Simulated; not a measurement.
### RbPt (built on the sites of a database entry of LiPt): from the cell to its phonons

The structure is hexagonal, space group P-6m2 (No. 187). Conventional cell: a = 3.042 Å, b = 3.042 Å, c = 5.426 Å, α = 90.00°, β = 90.00°, γ = 120.00°. Nearest to Rb lie 6 Rb at 3.04 Å and 6 Pt at 3.23 Å. Nearest to Pt lie 6 Pt at 3.04 Å and 6 Rb at 3.23 Å. Farther neighbours are not listed.

```
Rb Pt
1.0
     3.04152    0.00000    0.00000
    -1.52076    2.63403    0.00000
     0.00000    0.00000    5.42610
Rb Pt
1 1
Direct
  0.00000 0.00000 0.50000
  0.66667 0.33333 0.00000
```

| Property | Result |
| --- | --- |
| method | DFT PBEsol, scalar-relativistic, plane waves, PAW |
| program | unnamed code |
| settings of one run | cutoff 420 eV, 15×15×8 k-mesh, 3×3×2 q-mesh, Methfessel-Paxton occupations, smearing width 0.2 eV |
| cost | 5 runs, 76 s in all on 8 threads of Intel Xeon 6975P-C (Granite Rapids), shared host (the runs of this entry) |
| notes | The structure was built from a prototype and need not be the compound’s stable phase. The program’s warnings: eigensolver not converged and vibrations at or below zero. With no gap, or one that is small against the smearing, the frequencies hang on the k mesh and the smearing, most of all near Kohn anomalies. The phonon runs are without spin polarisation, although the cell has an odd electron count. Spin-orbit coupling is left out, which can matter for the heavy elements here. A phonon run warned that its eigensolver left some bands unconverged in a pass. The starting cell was built on a prototype and not taken from a measurement, so the phase need not exist. These are harmonic frequencies at zero temperature: anharmonic shifts, linewidths and thermal expansion are left out. |
| space group after relaxation (within 0.01 Å) | P-6m2 |
| volume per atom | 21.7 Å³ |
| electronic character | no gap on this mesh |
| highest optical mode at the zone centre (no LO-TO term) | 133 cm⁻¹ |
| lowest optical zone-centre mode | 36.1 cm⁻¹ |
| lowest mode on the q mesh (acoustic modes at Γ apart) | -67.4 cm⁻¹ |
| highest frequency on the path or at a solved wavevector | 208 cm⁻¹ |
| imaginary modes on the 3×3×2 q mesh | yes |

Modes are clearly imaginary (beyond 10i cm⁻¹) at 3 of the 6 irreducible wavevectors, most at q = (0.333, 0.333, -0.5) (67.4i cm⁻¹), so this structure is not a minimum of the energy. The optical modes at Γ span 36 to 133 cm⁻¹.

[Logs are printed without paths, hosts, clocks, repeated set-up lines and the standing remarks that a program may print on its own settings, such as how far it seeks lower states.]

[Hosts, paths, dates, database ids (printed as entryN), source tags and the programs' standing remarks are cut or masked in the printed files.]
